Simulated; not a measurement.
# Decaying states in the gap of K2Na2I2O

Wanted: the relaxed cell of K2Na2I2O, its band edges and its decay constants. It is built by putting Na for part of the K in the K4I2O structure of space group I4/mmm, with the volume rescaled by atomic radii. The parent structure comes from the Materials Project.

Calculated with an electronic-structure code; PBEsol DFT, plane waves, PAW files, in the first sound run; inputs show where later runs differ.

The structure was built from a prototype and need not be the compound's stable phase.

## (1) The structure

It takes space group Imm2 (No. 44, orthorhombic). Conventional cell: a = 5.070 Å, b = 5.070 Å, c = 16.768 Å, α = 90.00°, β = 90.00°, γ = 90.00°. Nearest to K lie 2 O at 2.53 Å and 4 I at 3.53 Å and 2 K at 3.54 Å and 6 Na at 3.54 to 3.58 Å. Na has 1 O at 2.47 Å and 5 I at 3.45 to 3.58 Å and 2 Na at 3.54 Å and 2 K at 3.54 Å nearest. Nearest to K lie 1 O at 2.47 Å and 5 I at 3.45 to 3.58 Å and 2 Na at 3.54 Å and 2 K at 3.54 Å. Na has 2 O at 2.53 Å and 4 I at 3.53 Å and 6 K at 3.54 to 3.58 Å and 2 Na at 3.54 Å nearest. Nearest to I lie 3 Na at 3.45 to 3.53 Å and 6 K at 3.53 to 3.58 Å. I has 3 K at 3.45 to 3.53 Å and 6 Na at 3.53 to 3.58 Å nearest. It derives from K4I2O. Na for part of the K in the K4I2O structure of space group I4/mmm. Farther neighbours and most contacts between anions are not listed.

## (2) Relaxing the new crystal

The substituted atoms don't fit the parent's cell, so cell and atoms relax together. A small smearing keeps the run stable in case the gap closes on the way.

File input.yaml:

```yaml
crystal:
  lattice:
    - [-2.5347512523, 2.5347512523, 8.3839548116]
    - [2.5347512523, -2.5347512523, 8.3839548116]
    - [2.5347512523, 2.5347512523, -8.3839548116]
  atoms:
    - { symbol: K, position: [0.5, 0.0, 0.5] }
    - { symbol: Na, position: [0.14706708, 0.14706708, 0.0] }
    - { symbol: K, position: [0.85293292, 0.85293292, 0.0] }
    - { symbol: Na, position: [0.0, 0.5, 0.5] }
    - { symbol: I, position: [0.35306837, 0.35306837, 0.0] }
    - { symbol: I, position: [0.64693163, 0.64693163, 0.0] }
    - { symbol: O, position: [0.0, 0.0, 0.0] }
kpoints:
  mp_grid: { grid: [6, 6, 6] }
scf:
  occupations: { method: gaussian, width: 0.03 }
hamiltonian:
  xc: pbesol
output:
  forces: true
  stress: true
relax:
  f_tol: 0.02
  max_steps: 60
  cell: {}
```

Run with:

```sh
$ dft run input.yaml --threads 2 --pin off --max-ram 4096MiB --backend cpu --events-out ev --progress --plain --runs-dir out
```

Numbers of over 12 decimals in the logs are rounded to 6 here.

What it wrote:

```text
basis.fft_grid_basis auto: the FFT boxes are laid along the combinations [[1, 0, 1], [0, 1, 1], [0, 0, 1]] of the cell's own vectors, 5.070, 5.070 and 9.118 Å long. The dense box has 36×36×64 points. Along the cell's own vectors, as sized, it would have 64×64×64, 3.16 times as many. Of the 4 symmetry operations that the crystal satisfies within crystal.symmetry.tolerance (time reversal apart; of a slab, those that ke [...]
Engine: dft, x86_64-unknown-linux-gnu
Pseudopotentials: kind: paw
Pseudopotential: K, paw, valence charge 9, recommended cutoff 420 eV (normal), K.paw
Pseudopotential: Na, paw, valence charge 9, recommended cutoff 420 eV (normal), Na.paw
Pseudopotential: I, paw, valence charge 17, recommended cutoff 420 eV (normal), I.paw
Pseudopotential: O, paw, valence charge 6, recommended cutoff 420 eV (normal), O.paw
Functional definition: PBEsol
  exchange = pbesol_x
  correlation = pbesol_c
Crystal: 7 atoms, lattice volume = 215.466 Å³
Basis set: ecut = 420 eV, 4209 PW (Γ), FFT grids on a1+a3, a2+a3, a3, exchange–correlation on 72×72×128 points (8 copies of the dense FFT grid, shifted against one another)
Bands: 46, of which v1, the nominal top of the filled ones, is band 38 counted from 1 (37 counted from 0)
Symmetry: 4 space group operations
Space group: Imm2 (ITA 44), of the structure as read, at distance tolerance 6.0e-5 Å
k-points: 46 of 216 (time reversal used)
Non-local potential: K, projectors of the file, l = 0: 3, l = 1: 2, l = 2: 2
Non-local potential: Na, projectors of the file, l = 0: 3, l = 1: 2, l = 2: 1
Non-local potential: I, projectors of the file, l = 0: 2, l = 1: 2, l = 2: 2, l = 3: 2
Non-local potential: O, projectors of the file, l = 0: 2, l = 1: 2, l = 2: 1
PAW form: soft (Blöchl's): semilocal exchange-correlation on the pseudo side does not see the compensation charge
PAW frozen core: K, regenerated for the run's functional, and the local potential with it (the file was generated under x = pbe(κ = 0.804, μ = 0.219515), c = pbe(β = 0.066725))
PAW frozen core: Na, regenerated for the run's functional, and the local potential with it (the file was generated under x = pbe(κ = 0.804, μ = 0.219515), c = pbe(β = 0.066725))
PAW frozen core: I, regenerated for the run's functional, and the local potential with it (the file was generated under x = pbe(κ = 0.804, μ = 0.219515), c = pbe(β = 0.066725))
PAW frozen core: O, regenerated for the run's functional, and the local potential with it (the file was generated under x = pbe(κ = 0.804, μ = 0.219515), c = pbe(β = 0.066725))
PAW one-centre angular grid: K, 110 points (default); XC on 64 Gauss nodes
PAW one-centre angular grid: Na, 110 points (default); XC on 64 Gauss nodes
PAW one-centre angular grid: I, 590 points (default); XC on 64 Gauss nodes
PAW one-centre angular grid: O, 110 points (default); XC on 64 Gauss nodes
Initial density: superposition of atomic densities (neutral atoms: chi_scale 0, normalization atom), corrected by the library's trained network
Initial wavefunctions: pseudopotential atomic-orbital guess
Functional: x = pbesol(κ = 0.804, μ = 0.123457), c = pbesol(β = 0.046)
SCF iter   1: F=—  HF=-21415.473813 eV  |F-HF|=—  |Δ(HF+E_count)|=         —  Δρ=6.34e-3  dr2=8.27e-2  ethr=1.77e-3  ⟨swp⟩=10.3  Hψ=10595  notcnv=0  defer=13
preconditioner: auto → Resta (q_TF=auto, 2.293 Å⁻¹)  ε∞=2.6  [insulator: Δε(μ)=0.956 eV  Ē_g=11.896 eV  σ=0.030 eV  W_gap=1.00  n_scr=42 (ndim 8)  ℏωp=15.2 eV  f_vac=0.125  D(μ)=0.00/eV (n_scr^D=0)  ε∞_Penn≈2.6]
SCF iter   2: F=—  HF=-21415.464283 eV  |F-HF|=—  |Δ(HF+E_count)|=   9.53e-3  Δρ=4.65e-3  dr2=4.54e-2  ethr=1.09e-4  ⟨swp⟩=2.8  Hψ=3820  notcnv=0  defer=156
SCF iter   3: F=—  HF=-21415.456072 eV  |F-HF|=—  |Δ(HF+E_count)|=   8.21e-3  Δρ=1.00e-3  dr2=1.85e-3  ethr=5.98e-5  ⟨swp⟩=2.0  Hψ=3001  notcnv=0  defer=156
SCF iter   4: F=—  HF=-21415.455985 eV  |F-HF|=—  |Δ(HF+E_count)|=   8.75e-5  Δρ=2.15e-4  dr2=1.02e-4  ethr=2.44e-6  ⟨swp⟩=2.4  Hψ=3508  notcnv=0  defer=156
SCF iter   5: F=—  HF=-21415.456014 eV  |F-HF|=—  |Δ(HF+E_count)|=   2.95e-5  Δρ=8.00e-5  dr2=1.97e-5  ethr=1.34e-7  ⟨swp⟩=2.0  Hψ=3500  notcnv=0  defer=156
SCF iter   6: F=—  HF=-21415.456102 eV  |F-HF|=—  |Δ(HF+E_count)|=   8.78e-5  Δρ=1.82e-5  dr2=7.34e-7  ethr=2.60e-8  ⟨swp⟩=2.0  Hψ=2820  notcnv=0  defer=156
SCF iter   7: F=-21415.456103 eV  HF=-21415.456103 eV  |F-HF|=3.74e-8  |Δ(HF+E_count)|=   1.10e-6  Δρ=4.39e-6  dr2=5.26e-8  ethr=1.32e-10  ⟨swp⟩=5.0  Hψ=7539  notcnv=0
SCF 1 converged in 7 iterations: F = -21415.456103 eV  dr2 = 5.26e-8
  greatest PAW one-centre occupation: 0.999 electrons in one spin orbital (limit 2), on the Na atom at site 1 (counted from 0), in its partial waves of l = 0
relax step   1: F+E_penalty+E_count = -21415.45610330 eV  Δ(F+E_penalty+E_count) = +0.000e0 eV  max|allowed force component| = 5.599e-1 eV/Å  Δτ_max = 0.0000 Å  P = -0.773 GPa  Ω = 215.466 Å³  (7 SCF iters, dr2 threshold 1.00e-7 eV, accepted)
Crystal: 7 atoms, lattice volume = 209.595 Å³
Basis set: ecut = 420 eV, 4079 PW (Γ), FFT grids on a1+a3, a2+a3, a3, exchange–correlation on 72×72×128 points (8 copies of the dense FFT grid, shifted against one another)
Initial density: handed on by an earlier stage of this run
Initial wavefunctions: those handed on with the density
iter 1 solved again at ethr=1.04e-4 eV; its pass at ethr=3.10e-3 eV (dr2=7.89e-2 eV) is discarded
SCF iter   1: F=—  HF=-21415.637995 eV  |F-HF|=—  |Δ(HF+E_count)|=         —  Δρ=5.84e-3  dr2=8.07e-2  ethr=1.04e-4  ⟨swp⟩=3.3  Hψ=12367  notcnv=0
preconditioner: auto → Resta (q_TF=auto, 2.304 Å⁻¹)  ε∞=2.6  [insulator: Δε(μ)=1.458 eV  Ē_g=12.061 eV  σ=0.030 eV  W_gap=1.00  n_scr=42 (ndim 8)  ℏωp=15.4 eV  f_vac=0.102  D(μ)=0.00/eV (n_scr^D=0)  ε∞_Penn≈2.6]
SCF iter   2: F=—  HF=-21415.615058 eV  |F-HF|=—  |Δ(HF+E_count)|=   2.29e-2  Δρ=2.95e-3  dr2=1.44e-2  ethr=1.04e-4  ⟨swp⟩=4.8  Hψ=4374  notcnv=0
SCF iter   3: F=—  HF=-21415.612338 eV  |F-HF|=—  |Δ(HF+E_count)|=   2.72e-3  Δρ=2.25e-3  dr2=1.08e-2  ethr=1.90e-5  ⟨swp⟩=2.0  Hψ=3669  notcnv=0  defer=50
SCF iter   4: F=—  HF=-21415.610345 eV  |F-HF|=—  |Δ(HF+E_count)|=   1.99e-3  Δρ=5.14e-4  dr2=5.11e-4  ethr=1.41e-5  ⟨swp⟩=2.0  Hψ=3240  notcnv=0  defer=68
SCF iter   5: F=—  HF=-21415.610434 eV  |F-HF|=—  |Δ(HF+E_count)|=   8.88e-5  Δρ=1.06e-4  dr2=3.34e-5  ethr=6.72e-7  ⟨swp⟩=2.0  Hψ=3073  notcnv=0  defer=68
SCF iter   6: F=—  HF=-21415.610446 eV  |F-HF|=—  |Δ(HF+E_count)|=   1.16e-5  Δρ=2.60e-5  dr2=1.91e-6  ethr=4.39e-8  ⟨swp⟩=2.0  Hψ=2345  notcnv=0  defer=68
[...]
SCF iter   1: F=—  HF=-21415.709209 eV  |F-HF|=—  |Δ(HF+E_count)|=         —  Δρ=7.47e-3  dr2=1.38e-1  ethr=1.76e-4  ⟨swp⟩=2.9  Hψ=12929  notcnv=0
preconditioner: auto → Resta (q_TF=auto, 2.317 Å⁻¹)  ε∞=2.6  [insulator: Δε(μ)=1.764 eV  Ē_g=12.191 eV  σ=0.030 eV  W_gap=1.00  n_scr=38 (ndim 8)  ℏωp=15.7 eV  f_vac=0.086  D(μ)=0.00/eV (n_scr^D=0)  ε∞_Penn≈2.6]
SCF iter   2: F=—  HF=-21415.673013 eV  |F-HF|=—  |Δ(HF+E_count)|=   3.62e-2  Δρ=3.64e-3  dr2=1.71e-2  ethr=1.76e-4  ⟨swp⟩=4.0  Hψ=4950  notcnv=0  defer=1
SCF iter   3: F=—  HF=-21415.670580 eV  |F-HF|=—  |Δ(HF+E_count)|=   2.43e-3  Δρ=2.22e-3  dr2=9.63e-3  ethr=2.25e-5  ⟨swp⟩=2.0  Hψ=3541  notcnv=0  defer=106
SCF iter   4: F=—  HF=-21415.669013 eV  |F-HF|=—  |Δ(HF+E_count)|=   1.57e-3  Δρ=7.62e-4  dr2=8.99e-4  ethr=1.27e-5  ⟨swp⟩=2.0  Hψ=2970  notcnv=0  defer=106
SCF iter   5: F=—  HF=-21415.668996 eV  |F-HF|=—  |Δ(HF+E_count)|=   1.72e-5  Δρ=1.38e-4  dr2=5.52e-5  ethr=1.18e-6  ⟨swp⟩=2.0  Hψ=2958  notcnv=0  defer=106
SCF iter   6: F=—  HF=-21415.669146 eV  |F-HF|=—  |Δ(HF+E_count)|=   1.50e-4  Δρ=3.51e-5  dr2=3.34e-6  ethr=7.26e-8  ⟨swp⟩=2.3  Hψ=2750  notcnv=0  defer=106
SCF iter   7: F=-21415.669149 eV  HF=-21415.669149 eV  |F-HF|=9.76e-8  |Δ(HF+E_count)|=   2.88e-6  Δρ=1.02e-5  dr2=2.59e-7  ethr=9.21e-10  ⟨swp⟩=4.9  Hψ=7694  notcnv=0
SCF 3 converged in 7 iterations: F = -21415.669149 eV  dr2 = 2.59e-7
relax step   3: F+E_penalty+E_count = -21415.66914883 eV  Δ(F+E_penalty+E_count) = -5.870e-2 eV  max|allowed force component| = 3.822e-1 eV/Å  Δτ_max = 0.1068 Å  P = +0.350 GPa  Ω = 202.633 Å³  energy of the carried Pulay correction = +5.821e-3 eV  (7 SCF iters, dr2 threshold 7.00e-7 eV, accepted)
[...]
relax step   4: F+E_penalty+E_count = -21415.68862508 eV  Δ(F+E_penalty+E_count) = -1.948e-2 eV  max|allowed force component| = 7.097e-2 eV/Å  Δτ_max = 0.0509 Å  P = +0.080 GPa  Ω = 204.126 Å³  energy of the carried Pulay correction = +5.126e-3 eV  (6 SCF iters, dr2 threshold 7.00e-7 eV, accepted)
[...]
relax step   5: F+E_penalty+E_count = -21415.68914404 eV  Δ(F+E_penalty+E_count) = -5.190e-4 eV  max|allowed force component| = 5.067e-2 eV/Å  Δτ_max = 0.0341 Å  P = -0.061 GPa  Ω = 204.717 Å³  energy of the carried Pulay correction = +4.852e-3 eV  (6 SCF iters, dr2 threshold 3.15e-7 eV, accepted)
[...]
relax step   6: F+E_penalty+E_count = -21415.69007936 eV  Δ(F+E_penalty+E_count) = -9.353e-4 eV  max|allowed force component| = 6.856e-3 eV/Å  Δτ_max = 0.0119 Å  P = -0.008 GPa  Ω = 204.417 Å³  energy of the carried Pulay correction = +4.991e-3 eV  (6 SCF iters, dr2 threshold 1.60e-7 eV, accepted)
Basis set: ecut = 420 eV, 4019 PW (Γ), FFT grids on a1+a3, a2+a3, a3, exchange–correlation on 72×64×128 points (8 copies of the dense FFT grid, shifted against one another)
Initial wavefunctions: pseudopotential atomic-orbital guess (no wavefunctions were taken with the density)
iter 1 solved again at ethr=3.36e-7 eV; its pass at ethr=3.10e-3 eV (dr2=2.56e-4 eV) is discarded
SCF iter   1: F=—  HF=-21415.682435 eV  |F-HF|=—  |Δ(HF+E_count)|=         —  Δρ=3.93e-4  dr2=1.77e-5  ethr=3.36e-7  ⟨swp⟩=3.4  Hψ=16114  notcnv=0
preconditioner: auto → Resta (q_TF=auto, 2.314 Å⁻¹)  ε∞=2.6  [insulator: Δε(μ)=1.591 eV  Ē_g=12.147 eV  σ=0.030 eV  W_gap=1.00  n_scr=42 (ndim 8)  ℏωp=15.6 eV  f_vac=0.090  D(μ)=0.00/eV (n_scr^D=0)  ε∞_Penn≈2.6]
SCF iter   2: F=—  HF=-21415.687438 eV  |F-HF|=—  |Δ(HF+E_count)|=   5.00e-3  Δρ=1.98e-4  dr2=3.68e-6  ethr=2.33e-8  ⟨swp⟩=2.2  Hψ=3571  notcnv=0
SCF iter   3: F=—  HF=-21415.688917 eV  |F-HF|=—  |Δ(HF+E_count)|=   1.48e-3  Δρ=7.90e-5  dr2=1.62e-6  ethr=4.85e-9  ⟨swp⟩=2.0  Hψ=3197  notcnv=0
SCF iter   4: F=—  HF=-21415.689124 eV  |F-HF|=—  |Δ(HF+E_count)|=   2.06e-4  Δρ=2.98e-5  dr2=9.93e-7  ethr=2.13e-9  ⟨swp⟩=2.0  Hψ=3047  notcnv=0
SCF iter   5: F=—  HF=-21415.689142 eV  |F-HF|=—  |Δ(HF+E_count)|=   1.81e-5  Δρ=3.19e-6  dr2=2.86e-8  ethr=1.31e-9  ⟨swp⟩=2.0  Hψ=2944  notcnv=0
SCF iter   6: F=—  HF=-21415.689142 eV  |F-HF|=—  |Δ(HF+E_count)|=   1.46e-7  Δρ=9.45e-7  dr2=4.22e-9  ethr=3.76e-11  ⟨swp⟩=2.0  Hψ=3193  notcnv=0
SCF iter   7: F=—  HF=-21415.689142 eV  |F-HF|=—  |Δ(HF+E_count)|=   6.26e-9  Δρ=2.46e-7  dr2=2.35e-10  ethr=5.55e-12  ⟨swp⟩=2.0  Hψ=2821  notcnv=0
SCF iter   8: F=-21415.689142 eV  HF=-21415.689142 eV  |F-HF|=1.82e-11  |Δ(HF+E_count)|=  2.69e-10  Δρ=6.99e-8  dr2=1.47e-11  ethr=1.00e-12  ⟨swp⟩=5.0  Hψ=7796  notcnv=0
SCF 7 converged in 8 iterations: F = -21415.689142 eV  dr2 = 1.47e-11
relax step   7: F+E_penalty+E_count = -21415.68914189 eV  Δ(F+E_penalty+E_count) = +9.375e-4 eV  max|allowed force component| = 6.841e-3 eV/Å  Δτ_max = 0.0000 Å  P = -0.018 GPa  Ω = 204.417 Å³  stress off target by 4.60e-2 GPa  SCF on the basis re-selected at this cell (its energy is not comparable with the rows above)  (8 SCF iters)
basis re-selected at this cell: Δ(F+E_penalty+E_count) = +9.375e-4 eV, ΔP = -0.010 GPa vs the last step (what re-selecting the basis moved, of the pressure what is left beyond the Pulay correction that the steps carried, after the strain that the cell walked since its last selection, with what the two solves' SCF thresholds leave and, on support functions, any second-order correction that the steps lacked; it is no measure of the basis error at this ecutwfc). The dense FFT grid was sized anew with the basis: this SCF ran on 36×32×64 points, the steps before it on 36×36×64, so part of this shift can come from that change (see relax.cell in the input reference). [rest of the remark cut]
SCF converged after 8 iterations
Free energy (F): -21415.689142 eV
Harris-Foulkes:  -21415.689142 eV  (|F-HF|=1.82e-11)
Internal energy: -21415.689142 eV  (E = F + TS)
E sigma→0 (E₀):  -21415.689142 eV
Fermi energy:    5.457904 eV
--- Per-component energies (eV) ---
  E_band       = -1413.696783
  E_kinetic    = 1303.612215
  E_local      = -8359.403029  (includes V_loc(G=0)·N_el)
  E_nonlocal   = 131.168034
  E_hartree    = 3649.359857
  E_xc         = -672.486418
  E_vxc        = -779.121625  (∫ρ·V_xc dr)
  E_paw        = -11657.033703  (= ΣΔE_a)
  E_vpaw       = -1008.674615  (= ΣTr[D̂ρ^β])
  E_aug_tail   = 0.002378  (compensation charges beyond the density's cutoff)
  E_ewald      = -5812.093206
  E_core_change = 1.184730  (= ΣΔE_core)
  E_smearing   = -0.000000  (= −TS)
  E_closure    = 0.000000  (closes the sum)
  Σ components = -21415.689142   (vs F -21415.689142, Δ=0.00e0)
--- Forces (eV/Å), atoms counted from 1 ---
  atom   1  K      0.00000000     0.00000000    -0.00199344
  atom   2  Na     0.00000000     0.00000000     0.00112178
  atom   3  K      0.00000000     0.00000000     0.00417443
  atom   4  Na     0.00000000     0.00000000     0.00684073
  atom   5  I      0.00000000     0.00000000    -0.00132261
  atom   6  I      0.00000000     0.00000000    -0.00275906
  atom   7  O      0.00000000     0.00000000    -0.00606703
  max |Σ_I F_I| component: 5.21e-6 eV/Å
--- Stress (GPa, compression-positive) ---
       -0.046019       0.000000       0.000000
        0.000000       0.018874       0.000000
        0.000000       0.000000      -0.028155
  P = ⅓ Tr σ = -0.0184 GPa (-0.184 kbar)
--- Relaxed structure (6 steps of the walk, 6 accepted, 1 SCFs on fresh bases) ---
  F+E_penalty+E_count = -21415.68914189 eV   max|allowed force component| = 6.841e-3 eV/Å   (the final SCF, on the basis selected at the relaxed cell)
  cell:  # Å, volume = 204.4169 Å³
    - [-2.317350, 2.620488, 8.415561]
    - [2.317350, -2.620488, 8.415561]
    - [2.317350, 2.620488, -8.415561]
  atoms:
    - { symbol: K, position: [0.499093, -0.000907147, 0.5] }
    - { symbol: Na, position: [0.141671, 0.141671, 0.0] }
    - { symbol: K, position: [0.852540, 0.852540, 0.0] }
    - { symbol: Na, position: [0.010481, 0.510481, 0.5] }
    - { symbol: I, position: [0.340009, 0.340009, 0.0] }
    - { symbol: I, position: [0.648713, 0.648713, 0.0] }
    - { symbol: O, position: [0.00749405, 0.00749405, 0.0] }
```

The job ended after 69 s (2 threads of Intel Xeon Platinum 8488C (Sapphire Rapids), shared host; peak memory 0.73 GiB).

Step by step:

| step | energy less that of the first step (eV) | largest force component (eV/Å) | pressure (GPa) | volume (Å³) |
| --- | --- | --- | --- | --- |
| 1 | 0.0000 | 0.5599 | -0.77 | 215.47 |
| 2 | -0.1543 | 0.3074 | -0.35 | 209.59 |
| 3 | -0.2130 | 0.3822 | 0.35 | 202.63 |
| 4 | -0.2325 | 0.0710 | 0.08 | 204.13 |
| 5 | -0.2330 | 0.0507 | -0.06 | 204.72 |
| 6 | -0.2340 | 0.0069 | -0.01 | 204.42 |
| 7* | -0.2330 | 0.0068 | -0.02 | 204.42 |

Relaxation steps marked * repeat the geometry before them on a plane-wave basis chosen anew for their cell, so energy and pressure can jump there.

The run keeps the 4 symmetry operations that it works with, so distortions that break them were not tested.

| conventional cell, symmetrised | before | after | change |
| --- | --- | --- | --- |
| a (Å) | 5.070 | 4.635 | -8.6 % |
| b (Å) | 5.070 | 5.241 | +3.4 % |
| c (Å) | 16.768 | 16.831 | +0.4 % |
| volume (Å³/atom) | 30.78 | 29.20 | -5.1 % |

The atoms that moved most (Å, as changes of fractional coordinates times the final cell):

| atom | dx | dy | dz | length |
| --- | --- | --- | --- | --- |
| I5 | 0.000 | 0.000 | -0.220 | 0.220 |
| Na4 | 0.000 | 0.000 | 0.176 | 0.176 |
| O7 | 0.000 | 0.000 | 0.126 | 0.126 |
| Na2 | 0.000 | 0.000 | -0.091 | 0.091 |
| I6 | 0.000 | 0.000 | 0.030 | 0.030 |
| K1 | 0.000 | 0.000 | -0.015 | 0.015 |
| K3 | 0.000 | 0.000 | -0.007 | 0.007 |

Numbers from this step:

| Quantity | Value |
| --- | --- |
| free energy | -21415.6891 eV |
| Fermi energy | 5.458 eV |
| pressure | -0.01843 GPa |

The largest force component on a free atom ends at 0.0068 eV/Å.

## (3) Band edges

The energy window and the wavevectors of the next steps follow from the band edges, so these are searched first, off the mesh as well.

File input.yaml:

```yaml
crystal:
  lattice:
    - [-2.3173495426, 2.6204878802, 8.4155607368]
    - [2.3173495426, -2.6204878802, 8.4155607368]
    - [2.3173495426, 2.6204878802, -8.4155607368]
  atoms:
    - { symbol: K, position: [0.499092853, -0.000907147, 0.5] }
    - { symbol: Na, position: [0.1416707428, 0.1416707428, 0.0] }
    - { symbol: K, position: [0.8525399407, 0.8525399407, 0.0] }
    - { symbol: Na, position: [0.0104805394, 0.5104805394, 0.5] }
    - { symbol: I, position: [0.340008662, 0.340008662, 0.0] }
    - { symbol: I, position: [0.6487132083, 0.6487132083, 0.0] }
    - { symbol: O, position: [0.0074940538, 0.0074940538, 0.0] }
kpoints:
  mp_grid: { grid: [6, 6, 6] }
  band_path: { path: [VBM, CBM], npoints: 30 }
scf:
  occupations: { method: fixed }
hamiltonian:
  xc: pbesol
output:
  eigenvalues: true
  write_potential: true
  write_density: true
  volumetric_format: npy
```

What it wrote:

```text
[...]
Crystal: 7 atoms, lattice volume = 204.417 Å³
Basis set: ecut = 420 eV, 4019 PW (Γ), FFT grids on a1−a2, a2, a2+a3
Bands: 46, of which v1, the nominal top of the filled ones, is band 38 counted from 1 (37 counted from 0)
Symmetry: 4 space group operations
[...]
k-points: 46 of 216 (time reversal used)
[...]
SCF iter   1: F=—  HF=-21415.705933 eV  |F-HF|=—  |Δ(HF+E_count)|=         —  Δρ=6.10e-3  dr2=7.13e-2  ethr=1.77e-3  ⟨swp⟩=5.9  Hψ=7579  notcnv=0  defer=264
[...]
SCF iter   7: F=-21415.689152 eV  HF=-21415.689152 eV  |F-HF|=3.54e-8  |Δ(HF+E_count)|=   1.23e-6  Δρ=4.98e-6  dr2=6.48e-8  ethr=1.32e-10  ⟨swp⟩=16.5  Hψ=11389  notcnv=0
SCF 1 converged in 7 iterations: F = -21415.689152 eV  dr2 = 6.48e-8
[...]
NSCF: frozen V_eff on 46 k-points
[...]
SCF converged after 7 iterations
Free energy (F): -21415.689152 eV
[...]
Internal energy: -21415.689152 eV  (E = F + TS)
E sigma→0 (E₀):  -21415.689152 eV
Fermi energy:    4.666105 eV
[...]
--- Band table (eV; the first three rows and the last of 46) ---
  k-point 0: bands = [... 34 lower, 2.6777, 4.1008, 4.1815, 4.6661, 6.2498, 7.7272, 8.3224, 8.5915, ... 4 higher]
  k-point 1: bands = [... 34 lower, 2.3837, 4.0203, 4.1140, 4.4740, 7.0750, 8.3129, 9.0081, 9.0582, ... 4 higher]
  k-point 2: bands = [... 34 lower, 2.2435, 3.7966, 4.0342, 4.1734, 8.0207, 8.6004, 8.9874, 9.1728, ... 4 higher]
  k-point 45: bands = [... 34 lower, 2.6139, 3.9700, 4.1677, 4.6432, 7.1477, 7.3525, 7.9334, 8.2808, ... 4 higher]
```

Run time: 40 s. Hardware: 2 threads; peak memory 0.67 GiB; 79 s of CPU time.

This step gave:

| Quantity | Value |
| --- | --- |
| free energy | -21415.6892 eV |
| Fermi energy | 4.666 eV |
| gap on the k-mesh | 1.584 eV |
| gap on path | 1.584 eV, by band count; negative where bands overlap |
| direct gap on path | 1.584 eV |
| edge places on path | 0, 0 1/A along the path |

Levels at VBM (eV): -3.34, -2.71, -2.38, -2.38, -2.29, -1.99, -0.57, -0.48, 0.00, 1.58, 3.06, 3.66, 3.93, 4.54, 4.82, 5.53, 5.55.

The searched edges give 1.58 eV, as on the mesh.

(Continued in part 2 of 3.)

[Logs are printed without paths, hosts, clocks, repeated set-up lines and the standing remarks that a program may print on its own settings, such as how far it seeks lower states.]

[Hosts, paths, dates, database ids (printed as entryN), source tags and the programs' standing remarks are cut or masked in the printed files.]
